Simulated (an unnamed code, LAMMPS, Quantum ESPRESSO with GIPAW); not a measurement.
# Melt-quench, DFT and GIPAW on a model amorphous silica with Si-H groups, part 3 of 3

LAMMPS, the unnamed code and Quantum ESPRESSO with GIPAW; PBE.

So far. Step 3 (Field gradients): Valence density in the bc plane at fractional x = 0.386, with atoms of Si and H and O within 0.2 Å of it. It is the smooth field of the valence electrons, not physical close to the nuclei.

**5. Magnetic response**

Level of this step: DFT, PBE, plane-wave PAW (pslibrary 1.0.0 recipes), scalar-relativistic, GIPAW shieldings (Quantum ESPRESSO with GIPAW).

A weak, long-wave magnetic field induces currents, and the field that they make at each nucleus is its shielding.

nmr.in

```
&inputgipaw
  job = 'nmr'
  prefix = 'x'
  tmp_dir = './tmp/'
  restart_mode = 'from_scratch'
  verbosity = 'low'
  q_gipaw = 0.01
  spline_ps = .true.
  conv_threshold = 1.0d-12
  use_nmr_macroscopic_shape = .false.
  pawproj(1) = .true.
  pawproj(2) = .true.
  pawproj(3) = .true.
/
```

The run is started by

```
$ mpirun -np 5 gipaw.x -in nmr.in > nmr.out
```

The log of the run:

```text
[banner, memory and clock lines left out]
[a note of our patched build left out]

     Parallelizing q-star over 1 images

     IMPORTANT: XC functional enforced from input :
     Exchange-correlation= PBE
                           (   1   4   3   4   0   0   0)
     Any further DFT definition will be discarded
     Please, verify this is what you really want

     Check: negative core charge=   -0.000003
[...]
projs nearly linearly dependent: l=0  n1,n2= 1, 2  s=  0.99968852
[...]
alpha_pv=     38.3194 eV

     spline_ps is .false., expect some extrapolation errors

     q-space interpolation up to    60.00 Rydberg

     GIPAW job: nmr
     NMR macroscopic correction: no
[...]
Computing the magnetic susceptibility     isolve=0    ethr=  0.1000E-11
     Starting from scratch
     k-point #    1 of     1      pool #  1

     End of magnetic susceptibility calculation

     f-sum rule (1st term):
          -219.2099          0.0224          0.0159
             0.0223       -219.2480          0.0396
             0.0169          0.0415       -219.2252

     f-sum rule (2nd term):
            -4.8682         -0.0280         -0.0026
            -0.0285         -4.8573         -0.0079
            -0.0027         -0.0082         -4.8394

     f-sum rule (should be  -224.0782):
          -224.0781         -0.0056          0.0132
            -0.0062       -224.1053          0.0317
             0.0142          0.0333       -224.0646

[... susceptibilities left out ...]
     Contributions to the NMR chemical shifts: -------------------------------

     Macroscopic shape contribution in ppm:                    0.00
             0.0000          0.0000          0.0000
             0.0000          0.0000          0.0000
             0.0000          0.0000          0.0000

     Core contribution in ppm:

     Atom  1  Si  pos: (  0.096475  0.812185  0.729924)  core sigma:         837.79
     Atom  2  Si  pos: (  0.374934  0.191583  0.206548)  core sigma:         837.79
     Atom  3  Si  pos: (  0.881844  0.972099  0.853681)  core sigma:         837.79
     Atom  4  Si  pos: (  0.672859  0.686701  0.903497)  core sigma:         837.79
     Atom  5  Si  pos: (  0.405456  0.497055  0.400338)  core sigma:         837.79
[...]
Atom 15  Si  pos: (  0.940990  0.456046  0.102357)  core sigma:         837.79
     Atom 16  H   pos: (  0.352207  0.161501  0.800405)  core sigma:           0.00
     Atom 17  H   pos: (  0.839740  0.788025  0.422641)  core sigma:           0.00
     Atom 18  H   pos: (  0.688613  0.276288  0.260498)  core sigma:           0.00
     Atom 19  H   pos: ( -0.017667  0.688280  0.728729)  core sigma:           0.00
     Atom 20  O   pos: (  0.649168  0.070842  0.501254)  core sigma:         271.07
     Atom 21  O   pos: (  0.366555  0.516955  0.581899)  core sigma:         271.07
     Atom 22  O   pos: (  0.589130  0.523213  0.379136)  core sigma:         271.07
     Atom 23  O   pos: (  0.502206  0.215640  0.069173)  core sigma:         271.07
     Atom 24  O   pos: (  0.263519  0.738586  0.769996)  core sigma:         271.07
[...]
Atom 47  O   pos: (  0.103546  0.594417  0.097755)  core sigma:         271.07

     Bare contribution in ppm:

     Atom  1  Si  pos: (  0.096475  0.812185  0.729924)  bare sigma:         -27.01
[...]
Atom  2  Si  pos: (  0.374934  0.191583  0.206548)  bare sigma:         -25.62
[...]
Atom  3  Si  pos: (  0.881844  0.972099  0.853681)  bare sigma:         -25.85
[...]
Atom  4  Si  pos: (  0.672859  0.686701  0.903497)  bare sigma:         -25.89
[...]
Atom  5  Si  pos: (  0.405456  0.497055  0.400338)  bare sigma:         -25.83
[...]
Atom 15  Si  pos: (  0.940990  0.456046  0.102357)  bare sigma:         -25.86
[...]
Atom 23  O   pos: (  0.502206  0.215640  0.069173)  Total sigma:         175.49
[...]
O      23    anisotropy:     45.52    eta:    0.9093
[...]
Atom 24  O   pos: (  0.263519  0.738586  0.769996)  Total sigma:         197.37
[...]
O      24    anisotropy:     65.49    eta:    0.5925
[...]
Atom 25  O   pos: (  0.791053  0.550041  0.945448)  Total sigma:         206.19
[...]
O      25    anisotropy:     61.87    eta:    0.3044
[...]
Atom 26  O   pos: (  0.005526  0.086102  0.320227)  Total sigma:         195.81
[...]
O      26    anisotropy:     62.87    eta:    0.7274
[...]
Atom 27  O   pos: ( -0.036809  0.321246  0.123457)  Total sigma:         211.87
[...]
O      27    anisotropy:     89.52    eta:    0.0375
[...]
Atom 28  O   pos: (  0.404149  0.048797  0.323845)  Total sigma:         184.11
[...]
O      28    anisotropy:     54.64    eta:    0.3607
[...]
Atom 29  O   pos: (  0.788510  0.339672  0.524152)  Total sigma:         191.97
[...]
O      29    anisotropy:     46.53    eta:    0.7933
[...]
Atom 30  O   pos: (  0.550528  0.629257  0.778102)  Total sigma:         213.13
[...]
O      30    anisotropy:     79.57    eta:    0.0378
[...]
Atom 31  O   pos: (  0.582497  0.890154  0.293772)  Total sigma:         189.81
[...]
O      31    anisotropy:     57.02    eta:    0.6402
[...]
Atom 32  O   pos: (  0.298417  0.626814  0.326258)  Total sigma:         195.45
[...]
O      32    anisotropy:     84.54    eta:    0.1308
[...]
Atom 33  O   pos: (  0.331533  0.815164  0.110625)  Total sigma:         189.62
[...]
O      33    anisotropy:     71.86    eta:    0.3233
[...]
Atom 34  O   pos: (  0.052769  0.946782  0.853663)  Total sigma:         181.30
[...]
O      34    anisotropy:     37.08    eta:    0.7558
[...]
Atom 35  O   pos: (  0.359638  0.336607  0.321315)  Total sigma:         208.59
[...]
O      35    anisotropy:     89.18    eta:    0.1017
[...]
Atom 36  O   pos: (  0.760810  0.833163  0.831967)  Total sigma:         197.92
[...]
O      36    anisotropy:     71.76    eta:    0.1536
[...]
Atom 37  O   pos: (  0.075477  0.831799  0.272421)  Total sigma:         192.68
[...]
O      37    anisotropy:     70.14    eta:    0.1117
[...]
Atom 38  O   pos: (  0.452952  0.816139  0.554241)  Total sigma:         205.87
[...]
O      38    anisotropy:     83.63    eta:    0.0754
[...]
Atom 39  O   pos: (  0.888462  0.101268  0.682722)  Total sigma:         205.88
[...]
O      39    anisotropy:     74.17    eta:    0.0998
[...]
Atom 40  O   pos: (  0.216718  0.163270  0.114675)  Total sigma:         196.44
[...]
O      40    anisotropy:     81.18    eta:    0.0634
[...]
Atom 41  O   pos: (  0.625341  0.245762  0.759302)  Total sigma:         194.27
[...]
O      41    anisotropy:     80.05    eta:    0.6250
[...]
Atom 42  O   pos: (  0.101636  0.898093  0.563804)  Total sigma:         164.16
[...]
O      42    anisotropy:     35.20    eta:    0.8306
[...]
Atom 43  O   pos: (  0.874825  0.497450  0.273394)  Total sigma:         186.31
[...]
O      43    anisotropy:     38.92    eta:    0.3682
[...]
Atom 44  O   pos: (  0.950636 -0.010225  0.000134)  Total sigma:         208.70
[...]
O      44    anisotropy:     75.47    eta:    0.1871
[...]
Atom 45  O   pos: (  0.526297  1.012969  0.972071)  Total sigma:         174.48
[...]
O      45    anisotropy:     53.73    eta:    0.5514
[...]
Atom 46  O   pos: (  0.581784  0.731722  1.059256)  Total sigma:         200.86
[...]
O      46    anisotropy:     60.30    eta:    0.1983
[...]
Atom 47  O   pos: (  0.103546  0.594417  0.097755)  Total sigma:         203.74
[...]
O      47    anisotropy:     64.00    eta:    0.3021
[...]
```

This build of gipaw.x prints that it isn't audited and that its numbers are no references by themselves.

The f-sum rule, a check on cutoff and mesh, is missed by at most 0.027 electrons on its diagonal, or 5.8e-4 an atom. Its off-diagonal terms don't vanish on a single k-point.

**6. Sites, surroundings and shifts**

A spectrum shows classes of sites and no single atoms, so each atom is labelled by its neighbours.

Shifts follow from reference lines fitted to measured solids with this functional and these files. 17O: δ = (263.5 − σ) / 1.182, zero at liquid water, fitted to 7 measured sites in Al2O3, Li2SO4·H2O, MgO, Na2Si2O5 and SiO2, with a scatter of 5.0 ppm (standard error over the points kept). Those crystals were relaxed in atoms and cell by the unnamed code on the PAW set used for this model (soft_1). The σ that goes into the line is σ_iso plus the shape term of a spherical sample, 6.8 ppm here. No line is used for 1H: its fit to 5 measured sites scatters by 1.0 ppm, over our bar.

The shieldings hold no macroscopic shape term. Neighbours count within bond cut-offs, each next neighbour once, also across a shared edge; Qn counts bridges to any network cation, and angles are those at anions between two network cations; modifiers count anions within a fixed reach (Li 2.6, Na and Ca 3.0, Sr 3.2, Ba 3.4, K 3.45 Å to O), and bonds to H stay out of an anion's mean; (×n) marks like atoms. Qn is a tetrahedron with n bridging anions; a number in brackets is a coordination number. C_Q is for 2H and 17O.

```csv
atom,surroundings,further,mean bond (Å),bridge angle (°),σ_iso (ppm),span (ppm),δ_iso (ppm),C_Q (MHz),η_Q
Si1,HSiO3,next 3 Si,1.640,132,392.2,32.5,-,-,-
Si2,Q4,next 4 Si,1.634,142,431.2,7.4,-,-,-
Si3,Q4,next 4 Si,1.627,139,428.6,21.9,-,-,-
Si4,Q4,next 4 Si,1.622,141,430.5,22.9,-,-,-
Si5,Q4,next 4 Si,1.624,143,430.4,19.6,-,-,-
Si6,HSiO3,next 3 Si,1.643,130,389.7,42.8,-,-,-
Si7,Q4,next 4 Si,1.630,156,441.5,21.7,-,-,-
Si8,Q4,next 4 Si,1.632,133,420.5,19.3,-,-,-
Si9,Q4,next 4 Si,1.624,142,430.7,14.3,-,-,-
Si10,Q4,next 4 Si,1.631,145,430.3,32.3,-,-,-
Si11,HSiO3,next 3 Si,1.649,135,392.1,14.8,-,-,-
Si12,Q4,next 4 Si,1.622,145,433.7,32.7,-,-,-
Si13,HSiO3,next 3 Si,1.638,137,395.7,23.3,-,-,-
Si14,Q4,next 4 Si,1.638,145,435.0,38.9,-,-,-
Si15,Q4,next 4 Si,1.632,139,427.1,19.2,-,-,-
H16,H on Si,-,-,-,18.68,4.1,-,0.096,0.02
H17,H on Si,-,-,-,18.63,4.6,-,0.097,0.01
H18,H on Si,-,-,-,18.15,3.7,-,0.096,0.05
H19,H on Si,-,-,-,18.67,4.5,-,0.095,0.00
O20,bridging Si-O-Si,-,1.632,174,208.0,-,41.2,-7.04,0.10
O21,bridging Si-O-Si,-,1.640,120,196.4,-,51.0,-5.47,0.76
O22,bridging Si-O-Si,-,1.638,133,181.4,-,63.7,-5.74,0.35
O23,bridging Si-O-Si,-,1.660,132,175.5,-,68.7,-6.29,0.36
O24,bridging Si-O-Si,-,1.632,135,197.4,-,50.2,-5.84,0.34
O25,bridging Si-O-Si,-,1.626,140,206.2,-,42.7,-6.02,0.28
O26,bridging Si-O-Si,-,1.644,124,195.8,-,51.5,-5.34,0.46
O27,bridging Si-O-Si,-,1.615,161,211.9,-,37.9,-6.56,0.04
O28,bridging Si-O-Si,-,1.638,139,184.1,-,61.4,-6.23,0.43
O29,bridging Si-O-Si,-,1.638,131,192.0,-,54.8,-5.68,0.37
O30,bridging Si-O-Si,-,1.616,146,213.1,-,36.9,-6.12,0.15
O31,bridging Si-O-Si,-,1.638,133,189.8,-,56.6,-6.02,0.36
O32,bridging Si-O-Si,-,1.609,159,195.4,-,51.8,-6.26,0.04
O33,bridging Si-O-Si,-,1.634,136,189.6,-,56.7,-6.12,0.09
O34,bridging Si-O-Si,-,1.641,126,181.3,-,63.8,-5.38,0.42
O35,bridging Si-O-Si,-,1.620,157,208.6,-,40.7,-6.53,0.15
O36,bridging Si-O-Si,-,1.623,149,197.9,-,49.7,-6.13,0.26
O37,bridging Si-O-Si,-,1.623,152,192.7,-,54.2,-6.24,0.16
O38,bridging Si-O-Si,-,1.625,177,205.9,-,43.0,-7.09,0.04
O39,bridging Si-O-Si,-,1.633,138,205.9,-,43.0,-6.07,0.32
O40,bridging Si-O-Si,-,1.622,139,196.4,-,51.0,-5.79,0.28
O41,bridging Si-O-Si,-,1.643,139,194.3,-,52.8,-6.38,0.26
O42,bridging Si-O-Si,-,1.634,136,164.2,-,78.3,-5.31,0.22
O43,bridging Si-O-Si,-,1.646,124,186.3,-,59.5,-5.47,0.45
O44,bridging Si-O-Si,-,1.619,145,208.7,-,40.6,-6.11,0.33
O45,bridging Si-O-Si,-,1.630,134,174.5,-,69.6,-5.26,0.35
O46,bridging Si-O-Si,-,1.625,130,200.9,-,47.2,-5.39,0.36
O47,bridging Si-O-Si,-,1.640,132,203.7,-,44.8,-5.98,0.35
```

Gathered by surroundings (P_Q = |C_Q| (1 + η²/3)^½):

```csv
nucleus,surroundings,atoms,scale,mean (ppm),range (ppm),mean P_Q (MHz)
29Si,HSiO3,4,σ_iso,392.4,389.7 to 395.7,-
29Si,Q4,11,σ_iso,430.9,420.5 to 441.5,-
1H,H on Si,4,σ_iso,18.53,18.15 to 18.68,-
17O,bridging Si-O-Si,28,δ_iso,52.3,36.9 to 78.3,6.10
```

Simulated spectrum: 17O fast MAS, 18.8 T (108.6 MHz), central transition to second order, lines broadened by 8 ppm; rigid lattice, with dipolar and J couplings and satellite transitions left out.

| δ (ppm) | intensity |
| --- | --- |
| 111.1 | 0.00 |
| 106.2 | 0.00 |
| 101.4 | 0.00 |
| 96.6 | 0.00 |
| 91.7 | 0.00 |
| 86.9 | 0.00 |
| 82.1 | 0.01 |
| 77.2 | 0.02 |
| 72.4 | 0.07 |
| 67.6 | 0.11 |
| 62.7 | 0.18 |
| 57.9 | 0.29 |
| 53.0 | 0.41 |
| 48.2 | 0.60 |
| 43.4 | 0.80 |
| 38.5 | 0.89 |
| 33.7 | 0.97 |
| 30.9 | 1.00 |
| 28.9 | 0.98 |
| 24.0 | 0.79 |
| 19.2 | 0.58 |
| 14.4 | 0.43 |
| 9.5 | 0.33 |
| 4.7 | 0.23 |
| -0.1 | 0.11 |
| -5.0 | 0.05 |
| -9.8 | 0.03 |
| -14.6 | 0.02 |
| -19.5 | 0.01 |
| -24.3 | 0.00 |
| -29.2 | 0.00 |
| -34.0 | 0.00 |
| -38.8 | 0.00 |
| -43.7 | 0.00 |
| -48.5 | 0.00 |
| -53.3 | 0.00 |
| -57.8 | 0.00 |

Well-separated maxima, weaker and overlapping ones left out (ppm: height): 30.9: 1.00.

**7. What came out**

- non-bridging anions (with OH) per network cation: 0.00
- 29Si, HSiO3: 4 atoms, mean σ_iso 392.4 ppm
- 29Si in Q4: 11 atoms, mean σ_iso 430.9 ppm
- 1H, H on Si: 4 atoms, mean σ_iso 18.53 ppm
- 17O, bridging Si-O-Si: 28 atoms, mean δ_iso 52.3 ppm, mean P_Q 6.10 MHz

In words: The 47 atoms fall into 4 classes of surroundings; 29Si covers σ_iso 389.7 to 441.5 ppm over HSiO3 and Q4. Over the 11 sites of class Q4, σ_iso rises with the mean bridging angle, by 0.91 ppm for each degree (correlation +0.97). The cell shrank by 2.0 % in volume. The shares of structural units belong to this one small cell, cooled at 20 K/ps, and are not those of a real glass. The Si-H groups were made from Si-F groups after the quench, so their surroundings are those of a fluorinated melt. In tests on four oxide crystals this set-up gave field gradients 4 to 9 % above those of a second PAW code at oxygen, and 6 % below at Al in corundum. Shieldings of H without the shape term lie 6.8 ppm below those of a spherical sample. Hydrogen's values are less sure: it is a fixed classical nucleus here, and the bulk susceptibility matters on its narrow scale. The response used a single k-point, (¼, ¼, ¼). In tests on three oxide cells of about 25 atoms that left errors of 1 to 3.5 ppm on Si and Al, under 1 ppm on B, Li and H and 5 to 12 ppm on O (r.m.s., against a shifted 2×2×2 mesh); other nuclei were not tested. Spans missed by up to 10 ppm on Si and Al and by tens of ppm on O, so none are given for anions.

[Banner, clock, file and message-heading lines were taken out of the pw.x and gipaw.x logs.]

[Logs are printed without paths, hosts, clocks, repeated set-up lines and the standing remarks that a program may print on its own settings, such as how far it seeks lower states.]

[Hosts, paths, dates, database ids (printed as entryN), source tags and the programs' standing remarks are cut or masked in the printed files.]

[Where a shifted k mesh is named, it is that of the shielding runs; field gradients and relaxations by the unnamed code can have run on the unshifted mesh.]

[This study's Quantum ESPRESSO runs used a patched development version (8.0dev).]
